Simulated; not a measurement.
Records of electronic-structure calculations.

### Gap series from Pt(100) / 4.0 Å vacuum / Pt(100)

The cell holds 26 atoms: 26 Pt. Cell: a = 2.773 Å, b = 2.773 Å, c = 65.062 Å, α = 90.0°, β = 90.0°, γ = 90.0°. It derives from Pt. Regions: left lead, 13 atoms (13 Pt); right lead, 13 atoms (13 Pt). Vacuum lies along c.

```yaml
method: plane-wave DFT, PBE, PAW files; density and current solved under bias between two reservoirs (Landauer), atoms on ideal sites; PAW set soft_1 (and 2 further levels or steps)
program: unnamed code
settings_of_one_run: cutoff 420 eV, 7×7×1 k-mesh, Fermi-Dirac occupations, smearing width 0.1 eV, left face Pt(100), right face Pt(100), gap 4 A, plane to plane, PAW set soft 1
cost: 2 runs, 16 min in all on 8 threads of Intel Xeon Platinum 8223CL at 3.00GHz (Skylake/Cascade Lake), shared host (the runs of this entry)
notes: The program’s warnings: xc potential rough in thin density. Spin-orbit coupling is left out, which matters for Pt.
i_v_at_0p4_v_gap_4_a: 0.2935 G0 per cell
i_v_at_0p4_v_gap_5p5_a: 0.01725 G0 per cell
decay_constant_beta_between_the_two_widest_gaps: 1.89 Å⁻¹
apparent_barrier_2beta_2_8m_from_the_widest_gaps: 3.40 eV
```

Between the two widest gaps the current (at 0.4 V) falls by a factor of 6.6 per ångström (β = 1.9 Å⁻¹), an apparent barrier of 3.4 eV. The gaps are counted from plane to plane of nuclei.

[Logs are printed without paths, hosts, clocks, repeated set-up lines and the standing remarks that a program may print on its own settings, such as how far it seeks lower states.]

[Hosts, paths, dates, database ids (printed as entryN), source tags and the programs' standing remarks are cut or masked in the printed files.]
